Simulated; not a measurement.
# 1T-NiO2 bilayer (AA) in a perpendicular field

Aim: how the 1T-NiO2 bilayer (AA) screens a field along its normal, and what the field does to its bands. A positive field points along +c.

Calculated with an electronic-structure code; plane-wave DFT, r2SCAN-D4, built-in PAW, in the first sound run; inputs show where later runs differ.

This is a report of a sequence of runs, with most program output left out.

## (1) The structure

The cell holds 6 atoms: 4 O and 2 Ni. Its edges and angles: a = 2.590 Å, b = 2.590 Å, c = 44.780 Å, α = 90.0°, β = 90.0°, γ = 120.0°. Regions: layer 1: 1T-NiO2, 3 atoms (2 O and 1 Ni); layer 2: 1T-NiO2, 3 atoms (2 O and 1 Ni). Vacuum lies along c.

## (2) Relaxing the slab

The starting cell is a guess, so the in-plane lattice and the atoms are relaxed first, with the slab cut off from its images along the normal.

input.yaml

```yaml
crystal:
  lattice:
    - [2.589848, 0.0, 0.0]
    - [-1.294924, 2.2428741599, 0.0]
    - [0.0, 0.0, 44.7796383986]
  atoms:
    - { symbol: O, position: [0.6666666667, 0.3333333333, 0.4231834083] }
    - { symbol: Ni, position: [0.0, 0.0, 0.4454013099] }
    - { symbol: O, position: [0.3333333333, 0.6666666667, 0.4676192115] }
    - { symbol: O, position: [0.6666666667, 0.3333333333, 0.5323807885] }
    - { symbol: Ni, position: [0.0, 0.0, 0.5545986901] }
    - { symbol: O, position: [0.3333333333, 0.6666666667, 0.5768165917] }
  periodic: [true, true, false]
kpoints:
  mp_grid: { grid: [12, 12, 1] }
hamiltonian:
  xc: r2scan
  dispersion: d4
scf:
  occupations: { method: fermi_dirac, width: 0.05 }
  convergence: { dr2_threshold: 1.0e-09 }
relax:
  f_tol: 0.004
  max_steps: 90
  cell: {}
output:
  write_potential: true
  write_density: true
  volumetric_format: npy
```

On the command line:

```sh
> dft run input.yaml --threads 4 --pin off --max-ram 6144MiB --backend cpu --events-out ev --progress --plain --runs-dir out
```

Wall time 2 min (4 threads of Arm Neoverse V1, shared host); peak memory 1.6 GiB.

This run has no spin polarisation, although Ni can carry a moment.

Relaxation path:

| step | energy less that of the first step (eV) | largest force component (eV/Å) | volume (Å³) |
| --- | --- | --- | --- |
| 1 | 0.0000 | 0.7178 | 260.11 |
| 2 | -0.6261 | 0.4011 | 276.84 |
| 3 | -0.8690 | 0.1372 | 294.42 |
| 4 | -0.8645 | 0.2415 | 294.29 |
| 5 | -0.8748 | 0.0145 | 296.04 |
| 6 | -0.8765 | 0.0142 | 298.06 |
| 7 | -0.8767 | 0.0015 | 298.13 |
| 8 | -0.8767 | 0.0001 | 298.10 |
| 9* | -0.8878 | 0.0012 | 298.10 |
| 10 | -0.8878 | 0.0001 | 298.28 |
| 11* | -0.8879 | 0.0001 | 298.28 |

Relaxation steps marked * repeat the geometry before them on a plane-wave basis chosen anew for their cell, so energy and pressure can jump there. Relaxation step 4 was tried and not accepted.

The run keeps the 12 symmetry operations that it works with, so distortions that break them were not tested.

| cell as run | before | after | change |
| --- | --- | --- | --- |
| a (Å) | 2.590 | 2.773 | +7.1 % |
| b (Å) | 2.590 | 2.773 | +7.1 % |

The atoms that moved most (Å, along periodic axes as changes of fractional coordinates times the final cell, across vacuum about the mean position):

| atom | dx | dy | dz | length |
| --- | --- | --- | --- | --- |
| O6 | 0.000 | 0.000 | -0.291 | 0.291 |
| O1 | 0.000 | 0.000 | 0.291 | 0.291 |
| Ni5 | 0.000 | 0.000 | -0.236 | 0.236 |
| Ni2 | 0.000 | 0.000 | 0.236 | 0.236 |
| O3 | 0.000 | 0.000 | 0.180 | 0.180 |
| O4 | 0.000 | 0.000 | -0.180 | 0.180 |

The relaxed structure:

```xyz
6
Lattice="2.7734 0.0000 0.0000 -1.3867 2.4018 0.0000 0.0000 0.0000 44.7796" Properties=species:S:1:pos:R:3
O     1.3867    0.8006   19.2408
Ni    0.0000    0.0000   20.1812
O     0.0000    1.6012   21.1197
O     1.3867    0.8006   23.6600
Ni    0.0000    0.0000   24.5984
O     0.0000    1.6012   25.5388
```

The lattice constant a goes from 2.590 to 2.773 Å.

## (3) Atoms held, field 0

A sawtooth potential applies the field, turning back in the middle of the vacuum. With the dipole correction the typed value is the field outside the slab. The induced dipole is small, so the SCF threshold is tight.

The cell differs from the one that the last finished run ended in (c 44.780 → 24.298 Å).

input.yaml

```yaml
crystal:
  lattice:
    - [2.7733574776, 0.0, 0.0]
    - [-1.3866787388, 2.4017980294, 0.0]
    - [0.0, 0.0, 24.2980209583]
  atoms:
    - { symbol: O, position: [0.6666666667, 0.3333333333, 0.3704005365] }
    - { symbol: Ni, position: [0.0, 0.0, 0.4091035948] }
    - { symbol: O, position: [0.3333333333, 0.6666666667, 0.4477261132] }
    - { symbol: O, position: [0.6666666667, 0.3333333333, 0.5522738868] }
    - { symbol: Ni, position: [0.0, 0.0, 0.5908964052] }
    - { symbol: O, position: [0.3333333333, 0.6666666667, 0.6295994635] }
kpoints:
  mp_grid: { grid: [18, 18, 1] }
  band_path:
    path: [[0, 0, 0], [0.5, 0, 0], [0.33333333, 0.33333333, 0], [0, 0, 0]]
    npoints: 16
hamiltonian:
  xc: r2scan
  dispersion: d4
scf:
  occupations: { method: fermi_dirac, width: 0.02585 }
  convergence: { dr2_threshold: 1.0e-10 }
efield:
  axis: 3
  dipole_correction: true
  ramp_position: 0.97
  ramp_width: 0.06
  amplitude: 0
output:
  dos: { projected: true, e_range: [-6, 5] }
  bader: true
  write_potential: true
  write_density: true
  volumetric_format: npy
  elf: true
```

It took 37 s on 4 threads; peak memory 0.93 GiB; 2.4 min of CPU time.

This step gave:

```
gap on the k-mesh                  : 1.509 eV
dipole along the normal            : -3.63e-8 e·Å
gap along the path                 : 1.507 eV
smallest direct gap along the path : 1.794 eV
ionisation energy, upper face      : 8.537 eV
electron affinity, upper face      : 7.030 eV
gap, the smaller of path and mesh  : 1.507 eV
```

Running mean over a fixed 2.6 Å (it still follows the layers) of the planar mean; the ramp of the sawtooth is left out. The electron's electrostatic potential energy less the Fermi level by z:

| z (Å) | electron's electrostatic potential energy less the Fermi level (eV) |
| --- | --- |
| 3.0 | 7.77 |
| 3.5 | 7.77 |
| 4.0 | 7.77 |
| 4.5 | 7.77 |
| 5.0 | 7.77 |
| 5.5 | 7.77 |
| 6.0 | 7.77 |
| 6.5 | 7.74 |
| 7.0 | 7.57 |
| 7.5 | 6.27 |
| 8.0 | 3.28 |
| 8.5 | -0.922 |
| 9.0 | -5.62 |
| 9.5 | -9.28 |
| 10.0 | -10.7 |
| 10.5 | -8.55 |
| 11.0 | -4.60 |
| 11.5 | -0.116 |
| 12.0 | 2.23 |
| 12.5 | 1.66 |
| 13.0 | -1.85 |
| 13.5 | -6.35 |
| 14.0 | -9.73 |
| 14.5 | -10.5 |
| 15.0 | -7.99 |
| 15.5 | -3.79 |
| 16.0 | 0.895 |
| 16.5 | 4.64 |
| 17.0 | 7.05 |
| 17.5 | 7.68 |
| 18.0 | 7.76 |
| 18.5 | 7.77 |
| 19.0 | 7.77 |
| 19.5 | 7.77 |
| 20.0 | 7.77 |
| 20.5 | 7.77 |
| 21.0 | 7.77 |

The density of states has structure finer than the step of the table below, so its rows give means over 0.2 eV, whole bins alone (the curve runs from -6 to 2.74 eV). Peaks (eV: height): -4.65: 17.3, -4.48: 12.1, -2.58: 14.6, -1.48: 18.3, -1.07: 11.5, 1.14: 14.5, 1.33: 14.5.

The density of states by energy, zero at the Fermi level of the run, which the smearing sets inside the gap; means over each step:

| energy (eV) | density of states (states/eV a cell) |
| --- | --- |
| -5.8 | 6.21 |
| -5.6 | 5.28 |
| -5.4 | 5.29 |
| -5.2 | 4.36 |
| -5.0 | 2.92 |
| -4.8 | 3.72 |
| -4.6 | 9.42 |
| -4.4 | 7.09 |
| -4.2 | 6.75 |
| -4.0 | 5.03 |
| -3.8 | 3.52 |
| -3.6 | 2.53 |
| -3.4 | 2.19 |
| -3.2 | 2.51 |
| -3.0 | 2.30 |
| -2.8 | 4.72 |
| -2.6 | 10.2 |
| -2.4 | 8.69 |
| -2.2 | 7.35 |
| -2.0 | 8.16 |
| -1.8 | 7.16 |
| -1.6 | 10.4 |
| -1.4 | 9.23 |
| -1.2 | 5.78 |
| -1.0 | 3.47 |
| -0.8 | 1.32 |
| -0.6 | 0 |
| -0.4 | 0 |
| -0.2 | 0 |
| 0.0 | 0 |
| 0.2 | 0 |
| 0.4 | 0 |
| 0.6 | 0 |
| 0.8 | 1.38 |
| 1.0 | 4.41 |
| 1.2 | 10.2 |
| 1.4 | 7.77 |
| 1.6 | 5.58 |
| 1.8 | 8.25 |
| 2.0 | 1.54 |
| 2.2 | 0 |

Projected DOS per atom over height of the atomic layer and energy from the Fermi level. Layers: O Ni O O Ni O from below.

Ten even steps from '0' (0.00 states/eV) to '9' (2.98 states/eV), each cell a mean:
```
000000
000000
343343
464464
131131
000000
000000
000000
000000
121121
554455
353353
262262
192291
121121
020020
131131
242242
353353
111111
232232
343343
```
Columns: height of the atomic layer (Å) from 9 to 15.3 (not evenly spaced); rows upwards: energy from the Fermi level (eV) from -5.96 to 2.68.

The electronic bands at the labelled points (eV, zero at the Fermi level of the run, which the smearing sets inside the gap):

| point | band 27 | band 28 | band 29 | band 30 | band 31 | band 32 | band 33 | band 34 |
| --- | --- | --- | --- | --- | --- | --- | --- | --- |
| Γ | -1.65 | -1.65 | -1.17 | -0.90 | 2.00 | 2.00 | 2.03 | 2.03 |
| halfway | -1.59 | -1.40 | -1.29 | -1.02 | 0.77 | 1.01 | 1.78 | 1.83 |
| M | -2.57 | -2.32 | -1.97 | -1.87 | 1.31 | 1.33 | 1.87 | 1.94 |
| halfway | -2.15 | -2.04 | -1.64 | -1.52 | 1.25 | 1.35 | 1.48 | 1.52 |
| K | -1.73 | -1.73 | -1.65 | -1.65 | 1.15 | 1.15 | 1.34 | 1.34 |
| halfway | -1.52 | -1.35 | -1.24 | -0.99 | 0.99 | 1.16 | 1.40 | 1.50 |
| Γ | -1.65 | -1.65 | -1.17 | -0.90 | 2.00 | 2.00 | 2.03 | 2.03 |

Valence density in the ca plane at fractional y = 0.000, with atoms of Ni within 0.2 Å of it. It is the smooth field of the valence electrons, not physical close to the nuclei.

Ten steps, logarithmic in the rise over the least value, from '0' (0 e/Å³) to '9' (41 e/Å³), each cell a mean:
```
00000000000000000000015885100000015885100000
00000000000000000000013542100000012453100000
00000000000000000000111111110000111111110000
00000000000000000000121111210000121111210000
00000000000000000000111111110000111111110000
00000000000000000000112332100000012332100000
00000000000000000000014774100000014774100000
00000000000000000000026995100000016996200000
```
Columns run along c (16.0 Å, from fractional 0.06 to 0.72 of the cell), rows up along a (2.8 Å). Atoms in or near the plane, at fractional coordinates: Ni at (0.41, 0.00), Ni at (0.59, 0.00).

Electrostatic potential energy in the ca plane at fractional y = 0.000, with atoms of Ni within 0.2 Å of it. With pseudopotentials it is smooth inside the atoms' cores, unlike the true potential.

Ten even steps from '0' (-64 eV) to '9' (6 eV), each cell a mean:
```
99999999999999999999972003899999973002799999
99999999999999999999985336899999986335899999
99999999999999999999998778999999998778899999
99999999999999999999988888999999998888899999
99999999999999999999998888999999998888999999
99999999999999999999987557899999987557899999
99999999999999999999973014899999984103899999
99999999999999999999971002799999972001799999
```
Columns run along c (16.0 Å, from fractional 0.06 to 0.72 of the cell; values clipped at the 3rd and 97th percentile), rows up along a (2.8 Å). Atoms in or near the plane, at fractional coordinates: Ni at (0.41, 0.00), Ni at (0.59, 0.00).

ELF in the ca plane at fractional y = 0.000, with atoms of Ni within 0.2 Å of it. It is the smooth field of the valence electrons, not physical close to the nuclei.

Ten even steps from '0' (0.00) to '9' (0.66), each cell a mean:
```
00000000000000000000124774210000124774210000
00000000000000000002322432221001222332231000
00000000000000000135773224773004774224775200
00000000000000000158996227995016997226998410
00000000000000000147985126984005896225897410
00000000000000000013442223442002442222443100
00000000000000000000123653210000123553210000
00000000000000000000136985200000025896310000
```
Columns run along c (16.0 Å, from fractional 0.06 to 0.72 of the cell), rows up along a (2.8 Å). Atoms in or near the plane, at fractional coordinates: Ni at (0.41, 0.00), Ni at (0.59, 0.00).

The gap is 1.51 eV, with the valence edge 8.54 eV and the conduction edge 7.03 eV under the upper vacuum level.

## (4) Single point, field 0.03 V/Å

Edit input.yaml of step 3 so:

```diff
@@ -28,6 +28,4 @@
   ramp_width: 0.06
-  amplitude: 0
+  amplitude: 0.03
 output:
-  dos: { projected: true, e_range: [-6, 5] }
-  bader: true
   write_potential: true
@@ -35,2 +33 @@
   volumetric_format: npy
-  elf: true
```

Run time: 25 s. Hardware: 4 threads; peak memory 0.93 GiB.

The dipole is 0.00699 e·Å, and the gap 1.505 eV.

## (5) Single point, field -0.03 V/Å

Edit input.yaml of step 4 so:

```diff
@@ -28,3 +28,3 @@
   ramp_width: 0.06
-  amplitude: 0.03
+  amplitude: -0.03
 output:
```

It took 26 s on 4 threads; peak memory 0.93 GiB.

The dipole is -0.00699 e·Å, and the gap 1.505 eV.

## (6) Single point, field 0.15 V/Å

Edit input.yaml of step 5 so:

```diff
@@ -26,5 +26,5 @@
   dipole_correction: true
-  ramp_position: 0.97
-  ramp_width: 0.06
-  amplitude: -0.03
+  ramp_position: 0.9325
+  ramp_width: 0.135
+  amplitude: 0.15
 output:
```

Elapsed: 27 s, on 4 threads; peak memory 0.93 GiB.

The dipole is 0.0350 e·Å, and the gap 1.469 eV.

## (7) Single point, field 0.25 V/Å

Edit input.yaml of step 6 so:

```diff
@@ -28,3 +28,3 @@
   ramp_width: 0.135
-  amplitude: 0.15
+  amplitude: 0.25
 output:
```

Elapsed: 35 s, on 4 threads; peak memory 0.92 GiB.

The dipole is 0.0583 e·Å, and the gap 1.410 eV.

## (8) Single point, field -0.25 V/Å

Edit input.yaml of step 7 so:

```diff
@@ -28,4 +28,6 @@
   ramp_width: 0.135
-  amplitude: 0.25
+  amplitude: -0.25
 output:
+  dos: { projected: true, e_range: [-6, 5] }
+  bader: true
   write_potential: true
@@ -33 +35,2 @@
   volumetric_format: npy
+  elf: true
```

Run time: 46 s. Hardware: 4 threads; peak memory 0.92 GiB.

The dipole is -0.0583 e·Å, and the gap 1.410 eV.

## (9) Response, atoms held

This step: plane-wave DFT, r2SCAN-D4, built-in PAW; response to a field along the normal, atoms held.

The dipoles give the slope, and the difference of two potentials shows where the field is screened.

This step gave:

```
equivalent conductor thickness p/(ε₀AE) : 6.328 Å
distance between the outer atoms        : 6.298 Å
```

Table of dipole of the cell by applied field:

| applied field (V/Å) | dipole of the cell (e·Å) |
| --- | --- |
| -0.250 | -0.0583 |
| -0.030 | -0.00699 |
| 0.000 | 0 |
| 0.030 | 0.00699 |
| 0.150 | 0.0350 |
| 0.250 | 0.0583 |

Local field over the applied field, running mean. From the potentials at -0.03 and 0.03 V/Å; running mean over 2.5 Å. Local field over applied field against z:

| z (Å) | local field over applied field |
| --- | --- |
| 5 | 1.000 |
| 6 | 0.994 |
| 7 | 0.931 |
| 8 | 0.665 |
| 9 | 0.299 |
| 10 | 0.107 |
| 11 | 0.244 |
| 12 | 0.391 |
| 13 | 0.305 |
| 14 | 0.119 |
| 15 | 0.206 |
| 16 | 0.554 |
| 17 | 0.874 |
| 18 | 0.987 |
| 19 | 0.999 |
| 20 | 1.000 |

The induced electron density oscillates, so the rows of the table below give means over windows of 1 Å about each position, cut where the curve ends. Its maxima inside the range that stand out by 2 % of the span (Å: e/Å³ per V/Å): 8.4: 0.00391, 9.2: 0.00253, 11.1: -0.00158, 12.8: 0.00265, 13.5: 0.00207, 15.4: -0.00213. Its minima: 8.9: 0.00213, 10.8: -0.00207, 11.5: -0.00265, 13.2: 0.00158, 15.1: -0.00253, 15.9: -0.00391.

Electrons, planar mean, per unit field. Table of induced electron density by z; means over each step:

z (Å), induced electron density (e/Å³ per V/Å) and a bar from the least value:
```
        5    0.00000 ################
        6    0.00003 ################
        7    0.00037 ##################
        8    0.00264 ##############################
        9    0.00227 ############################
       10   -0.00003 ################
       11   -0.00193 ######
       12   -0.00066 #############
       13    0.00209 ###########################
       14    0.00061 ###################
       15   -0.00146 #########
       16   -0.00310 
       17   -0.00076 ############
       18   -0.00006 ################
       19    0.00000 ################
       20    0.00000 ################
```

The smaller of the gaps on the path and on the k-mesh, counted as 0 under 0.03 eV. Table of gap by applied field:

| applied field (V/Å) | gap (eV) |
| --- | --- |
| -0.250 | 1.41 |
| -0.030 | 1.51 |
| 0.000 | 1.51 |
| 0.030 | 1.51 |
| 0.150 | 1.47 |
| 0.250 | 1.41 |

By hand: between -0.03 and 0.03 V/Å the dipole changes by 0.01398 e·Å, a slope of 0.2330 e·Å²/V. A perfect conductor of thickness t has p = ε₀AEt, so t = 180.95 × 0.2330 / 6.661 = 6.33 Å (e/ε₀ = 180.95 V·Å, A in Å²).

The induced dipole is that of a conductor 6.33 Å thick.

## (10) Field on, atoms free, field 0.1 V/Å

This step: plane-wave DFT, r2SCAN-D4, built-in PAW.

Now the atoms may follow the field. A weak field makes forces of meV/Å to tens of meV/Å, so the force tolerance is set well below the usual one.

input.yaml, the sections that differ from step 8:

```yaml
kpoints:
  mp_grid: { grid: [12, 12, 1] }
efield:
  axis: 3
  dipole_correction: true
  ramp_position: 0.9325
  ramp_width: 0.135
  amplitude: 0.1
relax:
  f_tol: 0.001
  max_steps: 60
output:
  write_potential: true
  write_density: true
  volumetric_format: npy
# crystal, hamiltonian, scf: as in step 8
```

It took 31 s on 4 threads; peak memory 0.89 GiB.

Hardly anything moved in the relaxation; the energy changed by under 0.2 meV an atom.

This step gave:

```yaml
gap_on_the_k_mesh: 1.518 eV
dipole_along_the_normal: 0.02348 e·Å
```

The relaxation took 3 steps and lowered the energy by 8.8e-6 eV; the largest force on the free atoms ends at 1.1e-4 eV/Å.

The dipole is 0.0235 e·Å, and the gap on the mesh 1.518 eV.

## (11) Relaxing in the field, field -0.1 V/Å

The opposite sign, again from the field-free geometry; the difference of the two cancels what relaxes without a field.

Edit input.yaml of step 10 so:

```diff
@@ -25,3 +25,3 @@
   ramp_width: 0.135
-  amplitude: 0.1
+  amplitude: -0.1
 relax:
```

Run time: 31 s. Hardware: 4 threads; peak memory 0.89 GiB; 2 min of CPU time.

No atom moved by 0.005 Å in the relaxation.

This step gave:

```yaml
dipole_along_the_normal: -0.02348 e·Å
```

The relaxation took 3 steps and lowered the energy by 8.8e-6 eV; the largest force on the free atoms ends at 1.1e-4 eV/Å.

The dipole is -0.0235 e·Å, and the gap on the mesh 1.518 eV.

## (12) Response, atoms relaxed

This step: plane-wave DFT, r2SCAN-D4, built-in PAW; response to a field along the normal, atoms relaxed.

The same analysis on the two relaxed runs holds the ionic part too; their mesh is coarser, so small differences from the held value can come from that.

This step gave:

```
equivalent conductor thickness p/(ε₀AE) : 6.378 Å
```

Table of dipole of the cell by applied field:

| applied field (V/Å) | dipole of the cell (e·Å) |
| --- | --- |
| -0.1000 | -0.0235 |
| 0.1000 | 0.0235 |

Local field over the applied field, running mean. From the potentials at -0.1 and 0.1 V/Å; running mean over 2.5 Å. Table of local field over applied field by z:

z (Å), local field over applied field and a bar:
```
        5       1.00 ##############################
        6       0.99 ##############################
        7       0.92 ###########################
        8       0.70 ####################
        9       0.26 ######
       10       0.11 
       11       0.21 ####
       12       0.42 ###########
       13       0.31 #######
       14       0.09 
       15       0.16 ##
       16       0.60 #################
       17       0.86 #########################
       18       0.99 ##############################
       19       1.00 ##############################
       20       1.00 ##############################
```

Electrons, planar mean, per unit field. The induced electron density by z:

| z (Å) | induced electron density (e/Å³ per V/Å) |
| --- | --- |
| 5.0 | 9.4e-7 |
| 5.5 | 4.5e-6 |
| 6.0 | 1.9e-5 |
| 6.5 | 7.6e-5 |
| 7.0 | 2.9e-4 |
| 7.5 | 0.00106 |
| 8.0 | 0.00319 |
| 8.5 | 0.00700 |
| 9.0 | 0.00125 |
| 9.5 | -0.0184 |
| 10.0 | 0.0103 |
| 10.5 | 0.00903 |
| 11.0 | -0.00145 |
| 11.5 | -0.00303 |
| 12.0 | -7.8e-4 |
| 12.5 | 0.00178 |
| 13.0 | 0.00286 |
| 13.5 | 8.8e-5 |
| 14.0 | -0.0212 |
| 14.5 | 0.0211 |
| 15.0 | 0.00807 |
| 15.5 | -0.00469 |
| 16.0 | -0.00538 |
| 16.5 | -0.00209 |
| 17.0 | -6.3e-4 |
| 17.5 | -1.7e-4 |
| 18.0 | -4.4e-5 |
| 18.5 | -1.1e-5 |
| 19.0 | -2.5e-6 |

The induced dipole is that of a conductor 6.38 Å thick.

[end of part 1 of 2]

[Logs are printed without paths, hosts, clocks, repeated set-up lines and the standing remarks that a program may print on its own settings, such as how far it seeks lower states.]

[Hosts, paths, dates, database ids (printed as entryN), source tags and the programs' standing remarks are cut or masked in the printed files.]

[Maps of the electrostatic potential energy from the program leave out the sawtooth potential of an applied field or a dipole correction, so their vacuum need not be flat; planar profiles and work functions include it.]

[The density of states shown here was stored with 400 of the rows of the run's finer table, so its peaks can read low, often by over a quarter, or be missed, and its means over a window can be off by a tenth or more.]
